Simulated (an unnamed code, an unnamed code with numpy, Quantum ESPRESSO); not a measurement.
# KNaF2 (invented, alpha-NaFeO2 type): band edges in two programs, part 5 of 6

Wanted: the same band-edge quantities of KNaF2 (invented, alpha-NaFeO2 type) from two programs at one cell.

Quantum ESPRESSO 7.5 and the unnamed code; DFT PBEsol, scalar-relativistic, plane waves, GBRV ultrasoft pseudopotentials (the session's first sound run).

So far. Step 6 (Deformation potentials, Quantum ESPRESSO): One per cent more volume, by uniform scaling, moves the gap of 6.07 eV by -48 meV. Step 7 (Zone-centre phonons and dielectric response, Quantum …): The principal values of the ε∞ are 1.99, 1.99 and 1.99. Mean Born charge (rows field, columns displacement), before the sum rule: Na1 1.06, K2 1.12, F3 -1.09 e.

### Step 8. Modes, infrared intensities and the static constant, Quantum ESPRESSO

The dynamical matrix is diagonalised with the sum rule, and the modes' dipoles give the ionic part of the static constant.

File dynmat.in:

```
 &input
    fildyn='g.dyn',
    asr='simple',
    fileig='dynmat.eig',
    lperm=.true.,
 /
```

Launch:

```
dynmat.x -in dynmat.in > dynmat.out
```

Numbers of over 12 decimals in the logs are rounded to 6 here.

Log:

```text
[banner, memory and clock lines left out]
Program DYNMAT v.7.5

     Reading Dynamical Matrix from file g.dyn
     ...Force constants read
     ...epsilon and Z* read
     A direction for q was not specified:TO-LO splitting will be absent

     Polarizability (A^3 units)
     multiply by 0.752049 for Clausius-Mossotti correction
         4.842696    0.000000    0.000000
         0.000000    4.842696    0.000000
         0.000000    0.000000    4.863358

     IR activities are in (D/A)^2/amu units

# mode   [cm-1]    [THz]      IR
    1     -0.00   -0.0000    0.0000
    2      0.00    0.0000    0.0000
    3      0.00    0.0000    0.0000
    4    134.29    4.0258    0.0053
    5    134.29    4.0258    0.0053
    6    177.36    5.3172    0.0000
    7    177.36    5.3172    0.0000
    8    199.37    5.9771    4.6658
    9    199.37    5.9771    4.6658
   10    207.41    6.2181    4.7473
   11    245.58    7.3623    0.1866
   12    281.95    8.4526    0.0000

Electronic dielectric permittivity tensor (relative, adimensional)
         1.987697    0.000000    0.000000
         0.000000    1.987697    0.000000
         0.000000    0.000000    1.991911

 ... with zone-center polar mode contributions
         6.061183   -0.000000   -0.000000
        -0.000000    6.061183   -0.000000
        -0.000000   -0.000000    5.918955

7 [cm-1]
 (  0.000000   0.000000     0.000000   0.000000    -0.000000   0.000000   )
 (  0.000000   0.000000    -0.000000   0.000000    -0.000000   0.000000   )
 (  0.342241   0.000000     0.618766   0.000000     0.000000   0.000000   )
 ( -0.342241   0.000000    -0.618766   0.000000     0.000000   0.000000   )
     freq (    8) =       5.977063 [THz] =     199.373362 [cm-1]
 ( -0.397429   0.000000     0.206785   0.000000    -0.000000   0.000000   )
 ( -0.276997   0.000000     0.144123   0.000000     0.000000   0.000000   )
 (  0.525490   0.000000    -0.273416   0.000000    -0.000000   0.000000   )
 (  0.525490   0.000000    -0.273416   0.000000    -0.000000   0.000000   )
     freq (    9) =       5.977063 [THz] =     199.373362 [cm-1]
 ( -0.206785   0.000000    -0.397429   0.000000     0.000000   0.000000   )
 ( -0.144123   0.000000    -0.276997   0.000000     0.000000   0.000000   )
 (  0.273416   0.000000     0.525490   0.000000    -0.000000   0.000000   )
 (  0.273416   0.000000     0.525490   0.000000    -0.000000   0.000000   )
     freq (   10) =       6.218083 [THz] =     207.412915 [cm-1]
 (  0.000000   0.000000     0.000000   0.000000     0.335979   0.000000   )
 (  0.000000   0.000000     0.000000   0.000000     0.391211   0.000000   )
 ( -0.000000   0.000000    -0.000000   0.000000    -0.605835   0.000000   )
 ( -0.000000   0.000000    -0.000000   0.000000    -0.605835   0.000000   )
     freq (   11) =       7.362307 [THz] =     245.580131 [cm-1]
 (  0.000000   0.000000    -0.000000   0.000000    -0.873455   0.000000   )
 (  0.000000   0.000000    -0.000000   0.000000     0.485141   0.000000   )
 ( -0.000000   0.000000     0.000000   0.000000     0.029276   0.000000   )
 ( -0.000000   0.000000     0.000000   0.000000     0.029276   0.000000   )
     freq (   12) =       8.452609 [THz] =     281.948693 [cm-1]
 (  0.000000   0.000000     0.000000   0.000000    -0.000000   0.000000   )
 (  0.000000   0.000000     0.000000   0.000000     0.000000   0.000000   )
 (  0.000000   0.000000     0.000000   0.000000    -0.707107   0.000000   )
 ( -0.000000   0.000000    -0.000000   0.000000     0.707107   0.000000   )
 **************************************************************************
```

Unit eigenvectors of the mass-weighted matrix after the sum rule; no LO-TO term. The modes at Γ (shares of kinetic energy by element, %):

```
mode  frequency (cm⁻¹)     symmetry  Na %  K %  F %
   1               0.0  A_2u L_2' I    23   39   38
   2               0.0   E_u L_3' I    23   39   38
   3               0.0   E_u L_3' I    23   39   38
   4             134.3   E_u L_3' I    56   43    1
   5             134.3   E_u L_3' I    56   43    1
   6             177.4    E_g L_3 R     0    0  100
   7             177.4    E_g L_3 R     0    0  100
   8             199.4   E_u L_3' I    21   18   61
   9             199.4   E_u L_3' I    21   18   61
  10             207.4  A_2u L_2' I    12   27   62
  11             245.6  A_2u L_2' I    66   34    0
  12             282.0   A_1g L_1 R     0    0  100
```

Each mode apart, no LO-TO term. Infrared lines, with heights relative to the strongest:

```
position (cm⁻¹)  lines merged        label  IR intensity, relative
            134             2   E_u L_3' I                     0.1
            177             2    E_g L_3 R                     0.0
            199             2   E_u L_3' I                     100
            207             1  A_2u L_2' I                      51
            246             1  A_2u L_2' I                     2.0
            282             1   A_1g L_1 R                     0.0
```

ε₀ (ions relaxed, fixed cell):

```
6.06 0.00 0.00
0.00 6.06 0.00
0.00 0.00 5.92
```

The highest mode in this list at Γ, 282.0 cm⁻¹, is mostly motion of F (100 % of the kinetic energy). The strongest infrared line lies at 199 cm⁻¹ (E_u L_3' I), followed by 207 (A_2u L_2' I).

### Step 9. Bands over the whole zone, the unnamed code

This step: DFT PBEsol, scalar-relativistic, plane waves, PAW; PAW set soft_1 (unnamed code).

File input.yaml:

```yaml
crystal:
  lattice:
    - [1.7509650222, 1.0109201269, 5.801331318]
    - [-1.7509650222, 1.0109201269, 5.801331318]
    - [0.0, -2.0218402538, 5.801331318]
  atoms:
    - { symbol: Na, position: [0.0, 0.0, 0.0] }
    - { symbol: K, position: [0.5, 0.5, 0.5] }
    - { symbol: F, position: [0.2599864597, 0.2599864597, 0.2599864597] }
    - { symbol: F, position: [0.7400135403, 0.7400135403, 0.7400135403] }
kpoints:
  mp_grid: { grid: [9, 9, 9] }
  band_path:
    path:
      - [[0.0, 0.0, 0.0], [0.5, 0.5, 0.5], [0.81308976, 0.18691024, 0.5]]
      - [[0.5, -0.18691024, 0.18691024], [0.5, 0.0, 0.0], [0.0, 0.0, 0.0], [0.34345512, -0.34345512, 0.0]]
      - [[0.65654488, 0.0, 0.34345512], [0.5, 0.0, 0.5], [0.0, 0.0, 0.0]]
    npoints: 8
hamiltonian:
  xc: pbesol
  pseudopotentials: { kind: paw, paw: { folder: soft_1 }, xc_functional: pbe }
scf:
  occupations: { method: gaussian, width: 0.01 }
  n_extra_bands: 10
output:
  eigenvalues: true
  boltztrap: { nscf_kmesh: [12, 12, 12] }
checkpoint:
  read: start.run
  write: ck
  compress: false
  write_wavefunctions: false
  write_every: 100000
```

Launch:

```
dft run input.yaml --threads 4 --pin off --max-ram 9216MiB --backend cpu --events-out ev --progress --plain --runs-dir out
```

Log:

```text
Warning: checkpoint.read: basis.xc_grid differs: saved 2, current 1 (points along each axis for each point of the dense box; where the key is left out runs that use forces, runs that use the stress, dielectric runs by a finite field, finite-displacement phonons, runs of phonons.displacement_patterns under a GGA or a meta-GGA, phonons by method: dfpt, dielectric runs by the response, runs on support functions, runs on [...]
[...]
--- Band table (eV; the first three rows and the last of 85) ---
  k-point 0: bands = [... 12 lower, 1.0105, 1.3215, 1.3215, 1.3742, 7.4493, 10.6323, 11.8278, 12.7890, ... 6 higher]
  k-point 1: bands = [... 12 lower, 1.0023, 1.1694, 1.3038, 1.3349, 7.8196, 10.7760, 11.6250, 12.8589, ... 6 higher]
  k-point 2: bands = [... 12 lower, 0.9231, 0.9741, 1.2428, 1.2658, 8.7564, 10.7592, 11.6593, 13.0200, ... 6 higher]
  k-point 84: bands = [... 12 lower, 1.1247, 1.1731, 1.1784, 1.1814, 9.1683, 9.4170, 11.3496, 12.3901, ... 6 higher]
[key lines of the parts left out:]
SCF converged after 3 iterations
Free energy (F): -4597.907122 eV
Fermi energy:    4.411770 eV
```

It took 3.2 s on 4 threads; peak memory 0.48 GiB.

This step gave:

* free energy: -4597.9071 eV
* energy per atom: -1149.4768 eV
* volume per atom: 15.40 Å³/atom
* gap on the ground-state mesh: 6.075 eV
* direct gap on the ground-state mesh: 6.075 eV

The electronic bands at the labelled points (eV, zero at the Fermi level of the run; v1 is the highest filled band, c1 the lowest empty one):

```
     point     v4     v3     v2     v1    c1    c2    c3
         Γ  -3.40  -3.09  -3.09  -3.04  3.04  6.22  7.42
   halfway  -3.36  -3.24  -3.14  -3.14  3.51  5.83  7.02
         T  -3.25  -3.25  -3.24  -3.24  4.52  4.80  6.78
   halfway  -3.42  -3.36  -3.20  -3.15  5.73  5.89  7.03
        H2  -3.70  -3.60  -3.27  -3.22  6.64  7.03  8.08
jump to H0  -3.70  -3.60  -3.27  -3.22  6.64  7.03  8.08
   halfway  -3.52  -3.48  -3.38  -3.21  6.13  7.39  7.46
         L  -3.60  -3.52  -3.19  -3.17  5.56  7.09  7.80
   halfway  -3.50  -3.45  -3.19  -3.15  4.63  6.25  7.39
         Γ  -3.40  -3.09  -3.09  -3.04  3.04  6.22  7.42
   halfway  -3.52  -3.43  -3.31  -3.22  5.13  6.53  7.09
        S0  -3.70  -3.56  -3.32  -3.21  6.69  7.00  7.97
jump to S2  -3.70  -3.56  -3.32  -3.21  6.69  7.00  7.97
   halfway  -3.60  -3.52  -3.31  -3.18  5.85  7.57  7.94
         F  -3.44  -3.39  -3.33  -3.25  5.45  7.67  7.83
   halfway  -3.44  -3.40  -3.23  -3.21  4.76  6.47  6.98
         Γ  -3.40  -3.09  -3.09  -3.04  3.04  6.22  7.42
```

The electronic bands as a text plot (rows in eV, shown from -4.3 to 6.8 only; labels by their first letter):

```
    6.5 |          ++ ++ +    ++   ++    ++++++++++      ++++++
    6.1 |++       ++++    ++    +++  ++++    ++    ++          ++
    5.6 |  +      +         +++++                    +++++
    5.2 |   ++  ++               +          +             +
    4.7 |     +++                 +                        ++
    4.2 |   ++                     +       +                 +
    3.8 |                                ++
    3.3 | ++                        +++ +                     ++
    2.9 |+                             +                        +
    2.4 |
    1.9 |
    1.5 |
    1.0 |
    0.6 |
    0.1 |
   -0.4 |
   -0.8 |
   -1.3 |
   -1.8 |
   -2.2 |
   -2.7 |
   -3.1 |********************************************************
   -3.6 |** *****************************************************
   -4.1 |********************************************************
         Γ   T        H|H    L         Γ         S|S   F        Γ
```

The path shows a direct gap of 6.08 eV (valence top at Γ, conduction bottom at Γ).

### Step 10. Effective masses, the unnamed code

input.yaml, the sections that differ from step 9:

```yaml
kpoints:
  mp_grid: { grid: [9, 9, 9] }
output:
  eigenvalues: true
  eigenstates:
    kpoints:
      - [0.0, 0.0, 0.0]
      - [0.002229398, -0.002229398, 0.0]
      - [0.001287143, 0.001287143, -0.002574287]
      - [0.007386484, 0.007386484, 0.007386484]
      - [0.00248657, -0.000666274, -0.001820296]
      - [0.000666274, -0.00248657, 0.001820296]
      - [0.006799456, 0.003646611, 0.005223033]
      - [-0.003646611, -0.006799456, -0.005223033]
      [... 151 more points cut here ...]
# crystal, hamiltonian, scf, checkpoint: as in step 9
```

Log:

```text
[...]
Crystal: 4 atoms, lattice volume = 61.613 Å³
Basis set: ecut = 420 eV, 1213 PW (Γ), FFT grids on a1−a2, a2, −a2+a3
Bands: 26, of which v1, the nominal top of the filled ones, is band 16 counted from 1 (15 counted from 0)
Symmetry: 12 space group operations
[...]
k-points: 85 of 729
[...]
--- Band table (eV; the first three rows and the last of 85) ---
  k-point 0: bands = [... 12 lower, 1.0105, 1.3215, 1.3215, 1.3742, 7.4493, 10.6323, 11.8278, 12.7890, ... 6 higher]
  k-point 1: bands = [... 12 lower, 1.0023, 1.1694, 1.3038, 1.3349, 7.8196, 10.7760, 11.6250, 12.8589, ... 6 higher]
  k-point 2: bands = [... 12 lower, 0.9231, 0.9741, 1.2428, 1.2658, 8.7564, 10.7592, 11.6593, 13.0200, ... 6 higher]
  k-point 84: bands = [... 12 lower, 1.1247, 1.1731, 1.1784, 1.1814, 9.1683, 9.4170, 11.3496, 12.3901, ... 6 higher]
[key lines of the parts left out:]
SCF converged after 3 iterations
Free energy (F): -4597.907122 eV
Fermi energy:    4.411770 eV
```

Elapsed: 2.7 s, on 4 threads; peak memory 0.48 GiB.

Numbers from this step:

* gap: 6.075 eV
* least direct gap at the extrema: 6.075 eV

Principal masses from central differences at 0.008 and 0.03 1/Å; none where several bands meet, where no mass tensor could be fitted or where the gap at the point is too small for a parabola. Band extrema:

```
      band             point      k1      k2       k3  valleys in the zone  degeneracy  E - E_VBM (eV)  direct gap there (eV)  m1 (m_e)  m2 (m_e)  m3 (m_e)  DOS mass of one valley (m_e)  conductivity mass (m_e)  non-parabolicity (1/eV)
conduction                 Γ       0       0        0                    1           1           6.075                  6.075     0.534     0.534     0.559                         0.542                    0.542                        -
   valence                 Γ       0       0        0                    1           1               0                  6.075      1.27      4.84      4.84                           3.1                     2.49                        -
   valence  (0.24,0.36,0.62)  0.2421  0.3584  -0.3844                   12           1         -0.1005                  9.085      2.22      8.78      14.7                          6.58                     4.74                        -
```

Cartesian directions of the cell. Directional masses, by row:

```
      band             point  branch from the edge  offset from the edge (eV)  m along 100 (m_e)  m along 010 (m_e)  m along 001 (m_e)  m along 110 (m_e)  m along 101 (m_e)  m along 011 (m_e)  m along 111 (m_e)
conduction                 Γ                     1                          0              0.534              0.534              0.559              0.534              0.546              0.546              0.542
   valence                 Γ                     1                          0               4.76               4.76               1.25               4.76               2.02               2.02               2.52
   valence                 Γ                     2                     0.0527                9.9               9.98               5.71               9.91               7.35                6.1               9.32
   valence                 Γ                     3                     0.0527               1.25               1.25               5.71               1.25                  2               2.12               1.61
   valence  (0.24,0.36,0.62)                     1                          0               5.23               8.82               3.01                6.5               2.28               4.16               2.93
   valence  (0.24,0.36,0.62)                     2                     0.1016                  -               7.34               12.6                  -               8.39               6.24               10.6
```

The refined gap is 6.075 eV, within a few meV of the value on the ground-state mesh.

### Step 11. Transport from the interpolated bands, the unnamed code

This step: DFT PBEsol, scalar-relativistic, plane waves, PAW; PAW set soft_1 (unnamed code with numpy post-processing).

Numbers from this step:

* hole density-of-states mass at 300 K: 7.59 m_e, all valleys
* electron density-of-states mass at 300 K: 0.538 m_e, all valleys; rough where light
* gap used: 6.075 eV

Mean of the diagonal. Seebeck coefficient against n-type doping:

```
n-type doping (cm^-3)  300 K (μV/K)  600 K (μV/K)  900 K (μV/K)
               1.0e17          -611          -702          -756
               1.0e18          -414          -504          -558
               3.0e18          -320          -410          -464
               1.0e19          -222          -308          -361
               3.0e19          -141          -219          -270
               1.0e20         -73.6          -132          -176
               3.0e20         -37.4         -73.2          -104
               1.0e21         -17.6         -34.6         -51.5
```

[end of part 5 of 6]

[Launcher and loader lines and one remark on files are left out of these logs.]

[Logs are printed without paths, hosts, clocks, repeated set-up lines and the standing remarks that a program may print on its own settings, such as how far it seeks lower states.]

[Hosts, paths, dates, database ids (printed as entryN), source tags and the programs' standing remarks are cut or masked in the printed files.]
